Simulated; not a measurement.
# Simulated STM of Ni monolayer on Ta(100), started ferromagnetic

Wanted: filled- and empty-state images of Ni monolayer on Ta(100), started ferromagnetic.

Program: an electronic-structure code. Level of theory: plane-wave DFT, PBE, built-in PAW, in the first sound run; inputs show where later runs differ. Results are calculated unless marked as measured.

## 1. The starting structure

The cell holds 12 atoms: 10 Ta and 2 Ni. Its edges and angles: a = 4.681 Å, b = 4.681 Å, c = 25.006 Å, α = 90.0°, β = 90.0°, γ = 90.0°. Vacuum lies along c.

## 2. Relaxation

The structure is relaxed first, because levels and dipoles at a surface follow the positions of the outer atoms.

File input.yaml:

```yaml
crystal:
  lattice:
    - [4.6810468915, 0.0, 0.0]
    - [0.0, 4.6810468915, 0.0]
    - [0.0, 0.0, 25.0063058824]
  atoms:
    - { symbol: Ta, position: [0.0, 0.5, 0.3399142616] }
    - { symbol: Ta, position: [0.5, 0.0, 0.3399142616] }
    - { symbol: Ta, position: [0.0, 0.0, 0.4060975679] }
    - { symbol: Ta, position: [0.5, 0.5, 0.4060975679] }
    - { symbol: Ta, position: [0.0, 0.5, 0.4722808741] }
    - { symbol: Ta, position: [0.5, 0.0, 0.4722808741] }
    - { symbol: Ta, position: [0.0, 0.0, 0.5384641803] }
    - { symbol: Ta, position: [0.5, 0.5, 0.5384641803] }
    - { symbol: Ta, position: [0.0, 0.5, 0.6046474866] }
    - { symbol: Ta, position: [0.5, 0.0, 0.6046474866] }
    - { symbol: Ni, position: [0.0, 0.0, 0.6600857384], spin: 3.0 }
    - { symbol: Ni, position: [0.5, 0.5, 0.6600857384], spin: 3.0 }
magnetization:
  spin_polarized: true
kpoints:
  mp_grid: { grid: [6, 6, 1] }
hamiltonian:
  xc: pbe
scf:
  occupations: { method: fermi_dirac, width: 0.1 }
  convergence: { dr2_threshold: 1.0e-08 }
efield:
  axis: 3
  dipole_correction: true
  ramp_position: 0.97
  ramp_width: 0.06
relax:
  f_tol: 0.015
  max_steps: 90
  constraints: [{ sites: [0, 1, 2, 3] }]
output:
  write_potential: true
  write_density: true
  volumetric_format: npy
```

Run with:

```sh
> dft run input.yaml --threads 4 --pin off --max-ram 6144MiB --backend cpu --events-out ev --progress --plain --runs-dir out
```

Numbers of over 12 decimals in the logs are rounded to 6 here.

What it wrote:

```text
Warning: where an SCF of this run starts from atoms to list the orders of its open shells, Ni (sites 10, 11, from 0) starts with 2.00 μB on its 3d shell, in the place of the 3.00 μB that the deck gives it: its open shells can hold no more by Hund's first rule. To start from spheres of the given moment, type scf.initial_density.shell_occupations: []
Engine: dft, aarch64-unknown-linux-gnu
Pseudopotentials: kind: paw
Pseudopotential: Ta, paw, valence charge 13, recommended cutoff 420 eV (normal), Ta.paw
Pseudopotential: Ni, paw, valence charge 18, recommended cutoff 420 eV (normal), Ni.paw
Functional definition: PBE
  parameter kappa = 0.804
  parameter beta = 0.066725
  exchange = pbe_x(kappa = kappa, mu = beta*pi^2/3)
  correlation = pbe_c(beta = beta)
Crystal: 12 atoms, lattice volume = 547.943 Å³
Basis set: ecut = 420 eV, 10715 PW (Γ), exchange–correlation on 64×64×360 points (8 copies of the dense FFT grid, shifted against one another)
Bands: 104, of which v1, the nominal top of the filled ones, is band 83 counted from 1 (82 counted from 0)
Symmetry: 16 space group operations
k-points: 10 of 36
Non-local potential: Ta, projectors of the file, l = 0: 3, l = 1: 2, l = 2: 2, l = 3: 1
Non-local potential: Ni, projectors of the file, l = 0: 3, l = 1: 2, l = 2: 3, l = 3: 1
PAW form: soft (Blöchl's): semilocal exchange-correlation on the pseudo side does not see the compensation charge
PAW one-centre angular grid: Ta, 590 points (default); XC on 64 Gauss nodes
PAW one-centre angular grid: Ni, 590 points (default); XC on 64 Gauss nodes
Initial density: superposition of atomic densities (neutral atoms: chi_scale 0, normalization atom)
Starting moments: Σ|m| = 6 μB on 2 of 12 sites
Initial wavefunctions: pseudopotential atomic-orbital guess
Functional: x = pbe(κ = 0.804, μ = 0.219515), c = pbe(β = 0.066725)
SCF iter   1: F=—  HF=-111002.105083 eV  |F-HF|=—  |Δ(HF+E_count)|=         —  Δρ=2.70e-2 (↑2.70e-2 ↓2.43e-2)  dr2=1.29e2  dr2_m=1.02e0  M=2.374 μB ∫|m|=3.387 μB  β_m=0.74  ethr=3.10e-3  p=-0.000 e·Å  D=-9.05e-7 V/Å  ΔV_dip=0.00 eV  dr2_dipole=1.50e0  V_vac-E_F(+/−)=7.23/7.23 eV  ⟨swp⟩=9.3  Hψ=9720  notcnv=0
Mixer restart at iter 1: flushing history
efield: sawtooth ramp at fractional position 0.9700 (set: `efield.ramp_position`, or a place that a band, a saddle search or an elastic batch's reference lends), width 0.0600; the density the first Hamiltonian is built on has a dipole p = -0.000 e·Å; the dipole correction subtracts the counter field D = -9.05e-7 V/Å, which shifts the + side's vacuum level by +0.00 eV against the − side's; the planar-averaged density in the ramp window peaks in size at 6.5e-6 e/Å³
preconditioner: auto → LDOS  [metal: Δε(μ)=0.028 eV  Ē_g=4.647 eV  σ=0.100 eV  W_gap=0.07  n_scr=112 (ndim 8)  ℏωp=13.3 eV  f_vac=0.534  D(μ)=10.49/eV (n_scr^D=58)]
spin=Collinear: LDOS preconditioning applied to the charge; magnetization (m = ρ↑ − ρ↓) channel mixes plain (no charge-response kernel on spin).
SCF iter   2: F=—  HF=-110995.287491 eV  |F-HF|=—  |Δ(HF+E_count)|=    6.82e0  Δρ=1.68e-2 (↑1.68e-2 ↓1.17e-2)  dr2=2.28e1  dr2_m=2.98e-1  M=2.039 μB ∫|m|=3.271 μB  β_m=0.39  ethr=3.10e-3  p=-0.276 e·Å  D=-9.10e-2 V/Å  ΔV_dip=2.28 eV  dr2_dipole=2.06e0  V_vac-E_F(+/−)=6.30/4.02 eV  ⟨swp⟩=4.9  Hψ=4665  notcnv=0  defer=48
density mixer auto → msr1: a metal under ldos (density of states about μ 2.07 of a free-electron gas's, 112 screened modes)
SCF iter   3: F=—  HF=-110995.065048 eV  |F-HF|=—  |Δ(HF+E_count)|=   2.22e-1  Δρ=1.26e-2 (↑1.26e-2 ↓8.33e-3)  dr2=1.15e1  dr2_m=3.40e-1  M=1.627 μB ∫|m|=2.841 μB  β_m=0.69  ethr=3.10e-3  p=-0.311 e·Å  D=-1.03e-1 V/Å  ΔV_dip=2.57 eV  dr2_dipole=7.93e0  V_vac-E_F(+/−)=5.35/2.78 eV  ⟨swp⟩=6.1  Hψ=4483  notcnv=1  defer=43
SCF iter   4: F=—  HF=-110996.263097 eV  |F-HF|=—  |Δ(HF+E_count)|=    1.20e0  Δρ=1.33e-2 (↑1.33e-2 ↓6.56e-3)  dr2=1.35e1  dr2_m=2.31e-1  M=1.231 μB ∫|m|=1.985 μB  β_m=0.74  ethr=3.10e-3  p=0.059 e·Å  D=1.94e-2 V/Å  ΔV_dip=-0.49 eV  dr2_dipole=4.00e0  V_vac-E_F(+/−)=4.81/5.29 eV  ⟨swp⟩=5.0  Hψ=3628  notcnv=0  defer=40
SCF iter   5: F=—  HF=-110996.185378 eV  |F-HF|=—  |Δ(HF+E_count)|=   7.77e-2  Δρ=1.37e-2 (↑4.63e-3 ↓1.37e-2)  dr2=6.27e0  dr2_m=1.89e-1  M=0.806 μB ∫|m|=1.400 μB  β_m=0.70  ethr=3.10e-3  p=0.012 e·Å  D=4.10e-3 V/Å  ΔV_dip=-0.10 eV  dr2_dipole=6.70e-1  V_vac-E_F(+/−)=4.65/4.75 eV  ⟨swp⟩=2.3  Hψ=3058  notcnv=0  defer=40
SCF iter   6: F=—  HF=-110996.403660 eV  |F-HF|=—  |Δ(HF+E_count)|=   2.18e-1  Δρ=1.32e-2 (↑1.32e-2 ↓9.01e-3)  dr2=2.73e0  dr2_m=2.73e-2  M=0.434 μB ∫|m|=0.754 μB  β_m=0.54  ethr=3.10e-3  p=-0.055 e·Å  D=-1.80e-2 V/Å  ΔV_dip=0.45 eV  dr2_dipole=2.18e-1  V_vac-E_F(+/−)=4.01/3.56 eV  ⟨swp⟩=5.2  Hψ=4254  notcnv=0  defer=32
SCF iter   7: F=—  HF=-110996.172200 eV  |F-HF|=—  |Δ(HF+E_count)|=         —  Δρ=7.31e-3 (↑7.31e-3 ↓3.11e-3)  dr2=2.15e0  dr2_m=3.37e-2  M=0.158 μB ∫|m|=0.321 μB  β_m=0.54  ethr=1.65e-3  p=-0.068 e·Å  D=-2.24e-2 V/Å  ΔV_dip=0.56 eV  dr2_dipole=4.77e-1  V_vac-E_F(+/−)=4.08/3.52 eV  ⟨swp⟩=2.7  Hψ=2768  notcnv=0  defer=33
SCF iter   8: F=—  HF=-110996.113664 eV  |F-HF|=—  |Δ(HF+E_count)|=   5.85e-2  Δρ=3.33e-3 (↑2.66e-3 ↓3.33e-3)  dr2=1.31e0  dr2_m=1.69e-3  M=0.079 μB ∫|m|=0.141 μB  β_m=0.64  ethr=1.29e-3  p=-0.064 e·Å  D=-2.10e-2 V/Å  ΔV_dip=0.53 eV  dr2_dipole=3.80e-1  V_vac-E_F(+/−)=4.15/3.62 eV  ⟨swp⟩=1.9  Hψ=2164  notcnv=0  defer=34
SCF iter   9: F=—  HF=-110996.073652 eV  |F-HF|=—  |Δ(HF+E_count)|=   4.00e-2  Δρ=1.53e-3 (↑1.53e-3 ↓3.99e-4)  dr2=1.14e-2  dr2_m=3.86e-3  M=0.078 μB ∫|m|=0.127 μB  β_m=0.69  ethr=7.90e-4  p=-0.033 e·Å  D=-1.10e-2 V/Å  ΔV_dip=0.28 eV  dr2_dipole=2.54e-3  V_vac-E_F(+/−)=4.28/4.01 eV  ⟨swp⟩=3.2  Hψ=2493  notcnv=0  defer=37
SCF iter  10: F=—  HF=-110996.072778 eV  |F-HF|=—  |Δ(HF+E_count)|=   8.75e-4  Δρ=7.14e-4 (↑5.29e-4 ↓7.14e-4)  dr2=2.51e-3  dr2_m=1.89e-3  M=0.039 μB ∫|m|=0.058 μB  β_m=0.67  ethr=6.90e-6  p=-0.047 e·Å  D=-1.55e-2 V/Å  ΔV_dip=0.39 eV  dr2_dipole=9.84e-4  V_vac-E_F(+/−)=4.37/3.99 eV  ⟨swp⟩=3.0  Hψ=3801  notcnv=0  defer=33
SCF iter  11: F=—  HF=-110996.072834 eV  |F-HF|=—  |Δ(HF+E_count)|=   5.60e-5  Δρ=1.43e-4 (↑1.33e-4 ↓1.43e-4)  dr2=7.39e-5  dr2_m=8.49e-5  M=0.014 μB ∫|m|=0.015 μB  β_m=0.83  ethr=1.51e-6  p=-0.053 e·Å  D=-1.75e-2 V/Å  ΔV_dip=0.44 eV  dr2_dipole=3.67e-6  V_vac-E_F(+/−)=4.41/3.98 eV  ⟨swp⟩=2.0  Hψ=2699  notcnv=0  defer=33
[...]
SCF iter   6: F=—  HF=-110996.338863 eV  |F-HF|=—  |Δ(HF+E_count)|=   5.93e-5  Δρ=7.71e-5 (↑7.71e-5 ↓3.30e-5)  dr2=3.04e-5  dr2_m=1.04e-5  M=0.009 μB ∫|m|=0.009 μB  β_m=0.89  ethr=1.04e-7  p=-0.076 e·Å  D=-2.51e-2 V/Å  ΔV_dip=0.63 eV  dr2_dipole=3.82e-6  V_vac-E_F(+/−)=4.60/3.97 eV  ⟨swp⟩=2.1  Hψ=2917  notcnv=0  defer=17
SCF iter   7: F=—  HF=-110996.338877 eV  |F-HF|=—  |Δ(HF+E_count)|=   1.46e-5  Δρ=1.82e-5 (↑1.12e-5 ↓1.82e-5)  dr2=1.94e-6  dr2_m=9.54e-7  M=0.004 μB ∫|m|=0.004 μB  β_m=0.94  ethr=1.83e-8  p=-0.076 e·Å  D=-2.50e-2 V/Å  ΔV_dip=0.63 eV  dr2_dipole=6.19e-10  V_vac-E_F(+/−)=4.60/3.97 eV  ⟨swp⟩=3.5  Hψ=4030  notcnv=0  defer=17
SCF iter   8: F=—  HF=-110996.338879 eV  |F-HF|=—  |Δ(HF+E_count)|=   1.34e-6  Δρ=9.34e-6 (↑9.34e-6 ↓4.37e-6)  dr2=9.03e-7  dr2_m=1.44e-7  M=0.002 μB ∫|m|=0.002 μB  β_m=0.92  ethr=1.17e-9  p=-0.076 e·Å  D=-2.50e-2 V/Å  ΔV_dip=0.62 eV  dr2_dipole=1.60e-7  V_vac-E_F(+/−)=4.60/3.97 eV  ⟨swp⟩=2.5  Hψ=3611  notcnv=0  defer=17
SCF iter   9: F=—  HF=-110996.338879 eV  |F-HF|=—  |Δ(HF+E_count)|=   1.25e-7  Δρ=1.81e-6 (↑1.81e-6 ↓1.76e-6)  dr2=7.10e-8  dr2_m=1.07e-8  M=0.001 μB ∫|m|=0.001 μB  β_m=0.91  ethr=5.44e-10  p=-0.076 e·Å  D=-2.50e-2 V/Å  ΔV_dip=0.62 eV  dr2_dipole=1.01e-8  V_vac-E_F(+/−)=4.60/3.97 eV  ⟨swp⟩=2.0  Hψ=2983  notcnv=0  defer=17
SCF iter  10: F=—  HF=-110996.338879 eV  |F-HF|=—  |Δ(HF+E_count)|=   4.34e-8  Δρ=7.61e-7 (↑7.61e-7 ↓7.12e-7)  dr2=2.86e-9  dr2_m=2.21e-9  M=0.000 μB ∫|m|=0.000 μB  β_m=0.96  ethr=4.27e-11  p=-0.076 e·Å  D=-2.50e-2 V/Å  ΔV_dip=0.62 eV  dr2_dipole=8.23e-11  V_vac-E_F(+/−)=4.60/3.97 eV  ⟨swp⟩=2.1  Hψ=3508  notcnv=0  defer=17
iter 11 did not close the SCF: its close was put off for a magnetic moment that had not settled (scf_convergence_deferred on its scf_iter line)
SCF iter  11: F=-110996.338879 eV  HF=-110996.338879 eV  |F-HF|=7.57e-10  |Δ(HF+E_count)|=   8.29e-9  Δρ=2.95e-7 (↑2.95e-7 ↓2.25e-7)  dr2=5.80e-10  dr2_m=2.61e-10  M=0.000 μB ∫|m|=0.000 μB  β_m=0.96  ethr=1.72e-12  p=-0.076 e·Å  D=-2.50e-2 V/Å  ΔV_dip=0.62 eV  dr2_dipole=8.32e-13  V_vac-E_F(+/−)=4.60/3.97 eV  ⟨swp⟩=6.8  Hψ=13962  notcnv=0
SCF iter  12: F=-110996.338879 eV  HF=-110996.338879 eV  |F-HF|=0.00e0  |Δ(HF+E_count)|=   1.35e-9  Δρ=9.75e-8 (↑6.84e-8 ↓9.75e-8)  dr2=1.71e-10  dr2_m=1.01e-11  M=0.000 μB ∫|m|=0.000 μB  ethr=1.00e-12  p=-0.076 e·Å  D=-2.50e-2 V/Å  ΔV_dip=0.62 eV  dr2_dipole=1.82e-11  V_vac-E_F(+/−)=4.60/3.97 eV  ⟨swp⟩=6.3  Hψ=12179  notcnv=0
the starting moments were not kept: the SCF closed with an absolute magnetisation of 2.4e-5 μB, where they sum to 6 μB in size (2 sites). That is at most 0.1 of that sum. Measured as dr2_m measures the in/out step, that magnetisation stands 1.5e-11 eV from none, at or under the dr2_threshold of 1.0e-8 eV: it is no larger than a step whose dr2_m would equal this threshold.
SCF 4 converged in 12 iterations: F = -110996.338879 eV  dr2 = 1.71e-10
relax step   4: F+E_penalty+E_count = -110996.33887895 eV  Δ(F+E_penalty+E_count) = -1.535e-2 eV  max|allowed force component| = 1.199e-2 eV/Å  Δτ_max = 0.0669 Å  (12 SCF iters, accepted)
NSCF: frozen V_eff on 10 k-points
the search or the solves at the SCF's close seem to have found levels that the self-consistency loop had missed (the run counts 2). By its estimate they hold under 1e-12 electrons; where the run keeps them, the occupations were computed again with them
WARN: The output density's exchange-correlation potential varies sharply where the density is thin. Do not read a vacuum level from v_tot or v_xc, or from such a field of the output density. On a cell that repeats whose density bears no net charge and no dipole along the vacuum's axis use v_es (v_loc + v_h of the components); under efield.dipole_correction with no amplitude use v_es + v_field, which holds any externa [...]
SCF converged after 12 iterations
Magnetization: 0.0000 μB (83.0000 up, 83.0000 down)
Absolute magnetization: 0.0000 μB (∫|ρ↑−ρ↓|, with the PAW one-centre terms)
Spin contamination: 0.0000 ħ² per cell (⟨S²⟩ above its minimum at these occupations)
Per-site moments (μB) at R_I (Å): [(6.598355163109243e-7, 1.182449), (6.598355163109244e-7, 1.182449), (-1.0009704216696391e-7, 1.177031), (-1.0009704216696391e-7, 1.177031), (5.505546124858533e-7, 1.177031), (5.505546124858534e-7, 1.177031), (1.404602947761477e-6, 1.162923), (1.404602947761477e-6, 1.162923), (2.222021275040439e-6, 1.077709), (2.2220212750404393e-6, 1.077709), (-1.229082118538623e-7, 1.077709), (-1.229082118538622e-7, 1.077709)]
Free energy (F): -110996.338879 eV
Harris-Foulkes:  -110996.338879 eV  (|F-HF|=0.00e0)
Internal energy: -110995.872301 eV  (E = F + TS)
E sigma→0 (E₀):  -110996.105590 eV
Entropy (-TS):   -0.466578 eV (-38.882 meV/atom)
Fermi energy:    4.392296 eV
Dipole field:    D = -0.024987 V/Å  (p = -0.075663 e·Å, saw-weighted, corrected)
Work function:   Φ+ = 4.5972 eV   Φ− = 3.9723 eV
Levels:          The Fermi level and band energies are counted from a zero that moves with the ramp; work functions are not
--- Per-component energies (eV) ---
  E_band       = -3995.465294
  E_kinetic    = 4205.582301
  E_local      = -192568.737567  (includes V_loc(G=0)·N_el)
  E_nonlocal   = 1424.869433
  E_hartree    = 93687.678419
  E_xc         = -2341.282449
  E_vxc        = -2241.636156  (∫ρ·V_xc dr)
  E_paw        = -87231.338210  (= ΣΔE_a)
  E_vpaw       = -2192.058086  (= ΣTr[D̂ρ^β])
  E_aug_tail   = 0.002443  (compensation charges beyond the density's cutoff)
  E_efield     = 0.000945  (sawtooth field / dipole correction)
  E_vefield    = 1.155225  (∫n·V_field dr)
  E_ewald      = 71827.352384
  E_smearing   = -0.466578  (= −TS)
  E_closure    = -0.000000  (closes the sum)
  Σ components = -110996.338879   (vs F -110996.338879, Δ=0.00e0)
--- Forces (eV/Å), atoms counted from 1 ---
  atom   1  Ta    -0.00000000    -0.00000000     1.27529037
  atom   2  Ta    -0.00000000    -0.00000000     1.27529037
  atom   3  Ta     0.00000000     0.00000000    -1.28655558
  atom   4  Ta     0.00000000     0.00000000    -1.28655558
  atom   5  Ta    -0.00000000    -0.00000000    -0.01184989
  atom   6  Ta    -0.00000000     0.00000000    -0.01184989
  atom   7  Ta     0.00000000     0.00000000     0.00767649
  atom   8  Ta     0.00000000     0.00000000     0.00767649
  atom   9  Ta     0.00000000    -0.00000000     0.01198621
  atom  10  Ta     0.00000000    -0.00000000     0.01198621
  atom  11  Ni    -0.00000000    -0.00000000     0.00345701
  atom  12  Ni    -0.00000000    -0.00000000     0.00345701
  max |Σ_I F_I| component: 9.19e-6 eV/Å
--- Band table (eV; the first three rows and the last of 20) ---
  k-point 0 ↑: bands = [... 79 lower, 4.2164, 4.2892, 4.8620, 4.8620, 4.8751, 4.8751, 5.2418, 5.3961, ... 17 higher]
  k-point 1 ↑: bands = [... 79 lower, 4.0946, 4.1377, 4.4908, 4.5487, 4.7824, 4.8441, 4.8818, 5.1369, ... 17 higher]
  k-point 2 ↑: bands = [... 79 lower, 3.6522, 3.9242, 3.9528, 4.0862, 4.3750, 4.3956, 4.7474, 4.7694, ... 17 higher]
  k-point 9 ↓: bands = [... 79 lower, 4.2635, 4.2746, 4.2746, 4.5537, 4.5537, 4.6049, 4.6049, 5.1576, ... 17 higher]
--- Relaxed structure (4 steps of the walk, 4 accepted, 0 SCFs on fresh bases) ---
  F+E_penalty+E_count = -110996.33887895 eV   max|allowed force component| = 1.199e-2 eV/Å
  atoms:
    - { symbol: Ta, position: [0.0, 0.5, 0.3399142616] }
    - { symbol: Ta, position: [0.5, 0.0, 0.3399142616] }
    - { symbol: Ta, position: [0.0, 0.0, 0.4060975679] }
    - { symbol: Ta, position: [0.5, 0.5, 0.4060975679] }
    - { symbol: Ta, position: [0, 0.5, 0.471367] }
    - { symbol: Ta, position: [0.5, 0, 0.471367] }
    - { symbol: Ta, position: [0, 0, 0.538764] }
    - { symbol: Ta, position: [0.5, 0.5, 0.538764] }
    - { symbol: Ta, position: [0, 0.5, 0.605078] }
    - { symbol: Ta, position: [0.5, 0.0, 0.605078] }
    - { symbol: Ni, position: [0, 0, 0.651503] }
    - { symbol: Ni, position: [0.5, 0.5, 0.651503] }
```

It took 6 min on 4 threads of Arm Neoverse N1, shared host; peak memory 1.8 GiB.

The steps of the relaxation:

```tsv
step	energy less that of the first step (eV)	largest force component (eV/Å)
1	0.0000	1.0942
2	-0.1852	0.8664
3	-0.2506	0.1848
4	-0.2659	0.0120
```

Forces are held to the 16 operations that the run works with; a distortion that breaks them can't arise in this run.

The atoms that moved most (Å):

```tsv
atom	dx	dy	dz	length
Ni11	0.000	0.000	-0.215	0.215
Ni12	0.000	0.000	-0.215	0.215
Ta6	0.000	0.000	-0.023	0.023
Ta5	0.000	0.000	-0.023	0.023
Ta9	0.000	0.000	0.011	0.011
Ta10	0.000	0.000	0.011	0.011
Ta8	0.000	0.000	0.007	0.007
Ta7	0.000	0.000	0.007	0.007
```

The relaxed structure:

```cif
data_structure
_symmetry_space_group_name_H-M 'P 1'
_symmetry_Int_Tables_number 1
_cell_length_a 4.6810
_cell_length_b 4.6810
_cell_length_c 25.0063
_cell_angle_alpha 90.000
_cell_angle_beta 90.000
_cell_angle_gamma 90.000
_cell_volume 547.94
loop_
_atom_site_label
_atom_site_type_symbol
_atom_site_fract_x
_atom_site_fract_y
_atom_site_fract_z
_atom_site_occupancy
Ta1 Ta 0.00000 0.50000 0.33991 1
Ta2 Ta 0.50000 0.00000 0.33991 1
Ta3 Ta 0.00000 0.00000 0.40610 1
Ta4 Ta 0.50000 0.50000 0.40610 1
Ta5 Ta 0.00000 0.50000 0.47137 1
Ta6 Ta 0.50000 0.00000 0.47137 1
Ta7 Ta 0.00000 0.00000 0.53876 1
Ta8 Ta 0.50000 0.50000 0.53876 1
Ta9 Ta 0.00000 0.50000 0.60508 1
Ta10 Ta 0.50000 0.00000 0.60508 1
Ni11 Ni 0.00000 0.00000 0.65150 1
Ni12 Ni 0.50000 0.50000 0.65150 1
```

Numbers from this step:

| Property | Result |
| --- | --- |
| energy at zero smearing | -110996.1056 eV |
| work function, upper face | 4.597 eV |
| work function, lower face | 3.972 eV |
| dipole along the normal | -0.07566 e·Å |
| step between the vacuum levels | 0.6248 eV |

The relaxation took 4 steps and lowered the energy by 0.27 eV; the largest force on the free atoms ends at 0.012 eV/Å.

The work function of the upper face is 4.60 eV.

[end of part 1 of 3]

[Logs are printed without paths, hosts, clocks, repeated set-up lines and the standing remarks that a program may print on its own settings, such as how far it seeks lower states.]

[Hosts, paths, dates, database ids (printed as entryN), source tags and the programs' standing remarks are cut or masked in the printed files.]
